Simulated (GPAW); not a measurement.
# S K-edge XANES of a VS2 monolayer, part 3 of 3

Aim: the polarisation-dependent near-edge structure of a VS2 monolayer.

GPAW 26.7.0; X-ray absorption from dipole matrix elements to empty bands, plane-wave PAW PBE.

So far. Step 5 (Spectrum with XCH, S atom 8): Main maxima below 22 eV (height): 1.8 eV (3.26), 11.8 eV (1.46) and 21.5 eV (1.35). A K edge sees empty p states; the first features are S p mixed into the empty d states of the V neighbours, and the broad ones above probably into the cations' higher empty bands. Step 5 (Spectrum with XCH, S atom 8): The total-energy difference is 2481.88 eV.

### 7. Spectrum with XCH, V atom 1

The holes are 8.4 Å apart. The excited electron is kept in the cell, where it fills the lowest empty states and screens the hole. After the field has converged, empty bands are computed with the density fixed and the dipole matrix elements are summed.

The absorber has 6 S at 2.36 Å (trigonal prismatic).

The input, xas.py:

```python
import numpy as np
from ase import Atoms
from ase.parallel import parprint, paropen
from gpaw import GPAW, PW, FermiDirac, Mixer, MixerDif, setup_paths
from gpaw.test import gen
setup_paths.insert(0, '.')
gen('V', name='fch1s', xcname='PBE', corehole=(1, 0, 1), write_xml=True)
from gpaw.mpi import world
world.barrier()

atoms = Atoms('V7S14',
    cell=[[-7.925, 2.74530053, 0],
     [1.585, -8.23590159, 0],
     [0, 0, 12.57]],
    scaled_positions=[[0, 0, 0.5],
     [0.4285714, 0.1428571, 0.5],
     [0.8571429, 0.2857143, 0.5],
     [0.2857143, 0.4285714, 0.5],
     [0.7142857, 0.5714286, 0.5],
     [0.1428571, 0.7142857, 0.5],
     [0.5714286, 0.8571429, 0.5],
     [0.7619048, 0.8095238, 0.6181384],
     [0.1904762, 0.952381, 0.6181384],
     [0.6190476, 0.0952381, 0.6181384],
     [0.047619, 0.2380952, 0.6181384],
     [0.4761905, 0.3809524, 0.6181384],
     [0.9047619, 0.5238095, 0.6181384],
     [0.3333333, 0.6666667, 0.6181384],
     [0.7619048, 0.8095238, 0.3818616],
     [0.1904762, 0.952381, 0.3818616],
     [0.6190476, 0.0952381, 0.3818616],
     [0.047619, 0.2380952, 0.3818616],
     [0.4761905, 0.3809524, 0.3818616],
     [0.9047619, 0.5238095, 0.3818616],
     [0.3333333, 0.6666667, 0.3818616]],
    pbc=True)
atoms.calc = calc = GPAW(legacy_gpaw=True, mode=PW(400, force_complex_dtype=True), xc='PBE', setups={0: 'fch1s'},
    kpts={'size': (2, 2, 1), 'gamma': True}, occupations=FermiDirac(0.1),
    charge=-1, mixer=Mixer(0.05, 8, 50), maxiter=150,
    convergence={'density': 0.0001, 'eigenstates': 1e-6}, txt='scf.txt')
energy = atoms.get_potential_energy() + calc.get_reference_energy()
ef = calc.get_fermi_level()
out = dict(energy=energy, fermi=ef, forces=atoms.get_forces().tolist())
parprint(f'all-electron energy {energy:.4f} eV, Fermi level {ef:.4f} eV')
ev = np.array([[calc.get_eigenvalues(k, s) for k in range(len(calc.get_ibz_k_points()))] for s in range(calc.get_number_of_spins())])
out['homo'], out['lumo'], out['counts'] = ev[ev < ef].max(), ev[ev > ef].min(), sorted(set((ev < ef).sum((0, 2)).tolist()))
out['filled'] = (ev[:, 0] < ef).sum(1).tolist()

from ase.units import Ha
from gpaw.xas import dipole_matrix_elements
nb = int(calc.get_number_of_electrons() / 2) + 249
top, nb = nb, nb + 8 + nb // 12
nscf = calc.fixed_density(kpts={'size': (3, 3, 1), 'gamma': True}, nbands=nb,
    convergence={'bands': top, 'eigenstates': 5e-3}, maxiter=60, txt='nscf.txt')
cell = atoms.cell.array
ops = [cell.T @ U.T @ np.linalg.inv(cell.T) for U in nscf.wfs.kd.symmetry.op_scc]
E = np.arange(-6, 28, 0.1)
fwhm = np.interp(E, [4, 25], [1.01, 3.5])
Y, X, zero, highest = 0, 0, 1e9, 1e9
for spin in range(nscf.get_number_of_spins()):
    wfs = nscf.wfs
    mine = wfs.bd.get_slice()  # this rank's bands
    A = dipole_matrix_elements(wfs.setups[0])
    eps = np.zeros((wfs.kd.nibzkpts, nb))
    d = np.zeros((3, A.shape[1], wfs.kd.nibzkpts, nb), complex)
    for kpt in wfs.kpt_u:
        if kpt.s == spin and 0 in kpt.P_ani:
            eps[kpt.k, mine] = kpt.eps_n * Ha
            d[:, :, kpt.k, mine] = (kpt.weight * wfs.nspins / 2) ** 0.5 * np.inner(A, kpt.P_ani[0])
    world.sum(eps)
    world.sum(d)
    T = np.einsum('amkn,bmkn->abkn', d, d.conj()).real
    T = sum(np.einsum('ai,ijkn,bj->abkn', R, T, R) for R in ops) / len(ops)
    empty = eps > ef
    zero, highest = min(zero, eps[empty].min()), min(highest, eps[:, top - 1].min())
    lines = [(eps, T, empty)] if spin == 0 else lines + [(eps, T, empty)]
for eps, T, empty in lines:
    f = np.einsum('aakn->akn', T).reshape(3, -1)
    x = eps.ravel() - zero
    w = np.interp(x, E, fwhm) / 2.35482
    g = np.exp(-0.5 * ((E[:, None] - x) / w) ** 2) / (w * (2 * np.pi) ** 0.5)
    Y = Y + (f * empty.ravel()) @ g.T
    X = X + (f * ~empty.ravel()) @ g.T
out.update(E=E.round(2).tolist(), xas=Y.tolist(), xes=X.tolist(), zero=zero, valid=highest - zero, nk=len(eps), nb=nb)
for i in range(0, len(E), 10):
    parprint(f'{E[i]:7.2f}', *(f'{v:10.3e}' for v in Y[:, i]))
import json
with paropen('out.json', 'w') as f:
    json.dump(out, f)
```

The run is started by

```console
$ OMP_NUM_THREADS=1 mpirun -n 4 gpaw python xas.py
```

Numbers of over 12 decimals in the logs are rounded to 6 here.

Output:

```text
Input parameters:
  charge: -1
  convergence: {density: 0.0001,
                eigenstates: 1e-06}
  kpts: {gamma: True,
         size: (2, 2, 1)}
  maxiter: 150
  mixer: {backend: pulay,
          beta: 0.05,
          method: separate,
          nmaxold: 8,
          weight: 50}
  mode: {ecut: 400.0,
         force_complex_dtype: True,
         name: pw}
  occupations: {fixmagmom: False,
[...]
*d    :     0.291128
--------------------------------

Diagonalizing with gridspacing h=0.050

state   all-electron     PAW
-------------------------------
3s:      -3.293488    -3.293831
3p:      -2.319760    -2.320557
3d:      -0.708872    -0.709477
*f:                   -0.026477
-------------------------------
all-electron energy -327400.5000 eV, Fermi level -0.1908 eV
[...]
26.00  4.078e-07  4.078e-07  5.115e-07
  27.00  3.251e-07  3.251e-07  4.551e-07
[key lines of the parts left out:]
Converged after 29 iterations.
Dipole moment: (18.422262, -21.272196, 0.000000) |e|*Ang
Free energy:   -147.919564
Fermi level: -0.19080
```

Run time: 3.5 min. Hardware: 4 MPI ranks of Arm Neoverse V1, shared host; peak memory 0.51 GiB; 14 min of CPU time.

The V K spectrum, V atom 1, excited-electron core hole (neutral cell) (energy from the lowest empty level; intensity scaled to a mean of 1 over the first 20 eV):

```csv
E (eV),isotropic,ε ∥ x,ε ∥ z
-2.0,0.00,0.00,0.00
-1.5,0.00,0.00,0.00
-1.0,0.00,0.00,0.00
-0.5,0.02,0.03,0.00
0.0,0.04,0.06,0.00
0.5,0.04,0.06,0.00
1.0,0.12,0.17,0.00
1.5,0.31,0.46,0.01
2.0,0.38,0.53,0.08
2.5,0.27,0.31,0.19
3.0,0.13,0.10,0.21
3.5,0.05,0.01,0.11
4.0,0.01,0.00,0.03
4.5,0.01,0.01,0.00
5.0,0.05,0.08,0.00
5.5,0.26,0.39,0.00
6.0,0.65,0.96,0.01
6.5,0.86,1.25,0.07
7.0,0.81,1.08,0.26
7.5,0.91,1.00,0.75
8.0,1.29,1.25,1.38
8.5,1.62,1.53,1.80
9.0,1.76,1.65,1.96
9.5,1.86,1.79,2.02
10.0,2.01,2.02,1.98
10.5,2.11,2.23,1.88
11.0,2.09,2.24,1.79
11.5,1.92,2.03,1.71
12.0,1.70,1.73,1.63
12.5,1.53,1.49,1.60
13.0,1.46,1.37,1.65
13.5,1.45,1.31,1.72
14.0,1.41,1.25,1.75
14.5,1.32,1.12,1.72
15.0,1.17,0.96,1.60
15.5,1.02,0.84,1.39
16.0,0.92,0.80,1.14
16.5,0.88,0.86,0.93
17.0,0.92,0.99,0.77
17.5,1.00,1.15,0.70
18.0,1.10,1.30,0.72
18.5,1.20,1.40,0.81
19.0,1.28,1.44,0.96
19.5,1.34,1.44,1.13
20.0,1.40,1.44,1.32
20.5,1.47,1.46,1.49
21.0,1.56,1.52,1.64
21.5,1.66,1.61,1.75
22.0,1.74,1.71,1.79
22.5,1.79,1.78,1.80
23.0,1.80,1.81,1.77
```

Main maxima below 22 eV (height): 1.9 eV (0.38), 6.6 eV (0.86) and 10.7 eV (2.12). A K edge sees empty p states. The first eV above the zero hold little dipole weight, as the lowest empty bands are of d character; the main edge, of 4p character, rises through 0.6 near 6 eV above the zero.

The total-energy difference is 5484.38 eV. One term is added: -23.82 eV, since the hole is spin-paired here and a spin-polarised one costs that much less in the free atom (computed apart). The photon energy is then 5460.56 eV. The tabulated edge of the element is 5465 eV. The functional leaves an error of a few eV in such absolute values.

### 8. Results

```json
{
 "absorber and edge": "S K, atom 8 of the ground-state input (counted from 1)",
 "surroundings": "3 V at 2.36 Å (pyramidal)",
 "highest intensity below 16 eV": "1.8 eV above the zero, height 3.26",
 "photon energy of the zero, with the added terms": "2464.9 eV (raw 2481.9 eV; uncertain by a few eV)"
}
```

What this shows: The S K edge of atom 8, with 3 V at 2.36 Å (pyramidal), has its highest intensity of the first 16 eV at 1.8 eV above the zero, near 2467 eV in photon energy (uncertain by a few eV), 3.3 times the mean level of the first 20 eV (Gaussian full width 0.9 eV up to 4 eV, rising linearly to 3.5 eV at 25 eV). At the S K edge of atom 8 polarisation matters most near 1.6 eV, where the curves differ by 2.2 on this scale. The run has no spin polarisation, although V can carry a moment. The primitive cell holds an odd number of electrons, so a spin-paired run has to come out metallic; that is right for a metal, but some such compounds are magnetic or distorted insulators. Some eV above the zero the states pass the vacuum level, and features normal to the sheet may then be states of the box. The mesh is coarse (0.29 Å⁻¹ between points), so small maxima may be mesh ripples. Lifetime broadening is put in by hand, and intensities beyond about 20 eV depend on it and on the partial waves.

[Banner, clock and machine lines of the logs are left out without a mark of their own.]

[Logs are printed without paths, hosts, clocks, repeated set-up lines and the standing remarks that a program may print on its own settings, such as how far it seeks lower states.]

[Hosts, paths, dates, database ids (printed as entryN), source tags and the programs' standing remarks are cut or masked in the printed files.]

[Lists of maxima count a maximum above −3 eV only where it reaches 4 % of the highest in the window and stands out from its surroundings by 2 % of it (1.5 % where it reaches 55 %); shoulders and weaker maxima are passed over, and of the rest the first, up to two pre-edge ones and the few strongest are named.]
